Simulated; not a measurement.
Computed results, one entry a study.

### Simulated STM of V monolayer on Al(100), started ferromagnetic

The cell holds 10 atoms: 8 Al and 2 V. Cell: a = 4.050 Å, b = 4.050 Å, c = 25.100 Å, α = 90.0°, β = 90.0°, γ = 90.0°. Vacuum lies along c.

* method: plane-wave DFT, PBE, built-in PAW; Tersoff-Hamann images (and 1 further level or step)
* program: unnamed code
* settings of one run: cutoff 420 eV, 16×16×1 k-mesh, smearing width 0.05 eV, collinear spin, surface V monolayer on Al(100), started ferromagnetic, biases (-0.1, -0.5, -1, 0.1, 0.5, 1) V, heights (3.5) Å, starting moments 0 0 0 0 0 0 0 0 3 3 μB
* cost: 4 runs, 28 min in all on 2 threads of Arm Neoverse N1, shared host (the runs of this entry)
* notes: In doubt: warnings of the run leave room for a lower electronic state, so energies may not be the lowest and differences between runs may mislead. The run is spin-polarised, with a total moment of 1.82 μB a cell (absolute 1.93). The program’s warnings: look outside group, minimisation memory short and other magnetic order. Windows of 0.1 eV or less hold few states of the mesh, so their images are sensitive to sampling. The in-plane cell was held at the value typed in, not relaxed. The program flags that a lower electronic or magnetic state may exist in some of these runs, so differences between them are in doubt.
* work function: 4.41 eV
* filled states, sample bias -0.1 V, setpoint the mean density at 3.5 Å: corrugation 0.19 Å, highest over Al
* filled states, sample bias -0.5 V, setpoint the mean density at 3.5 Å: corrugation 0.095 Å, highest over Al
* filled states, sample bias -1 V, setpoint the mean density at 3.5 Å: corrugation 0.041 Å, highest over Al
* empty states, sample bias +0.1 V, setpoint the mean density at 3.5 Å: corrugation 0.016 Å, highest over Al
* empty states, sample bias +0.5 V, setpoint the mean density at 3.5 Å: corrugation 0.057 Å, highest over V
* empty states, sample bias +1 V, setpoint the mean density at 3.5 Å: corrugation 0.097 Å, highest over V

The bright spots lie over Al in the filled states and over Al or, by bias and height, over V in the empty states, with corrugations from 0.016 to 0.19 Å. Between 3 and 5 Å the density falls as exp(−2κz) with κ from 1.03 to 1.26 Å⁻¹, so the current drops by a factor of 7.9 to 12 per ångström.

[Hosts, paths, dates, database ids (printed as entryN), source tags and the programs' standing remarks are cut or masked in the printed files.]
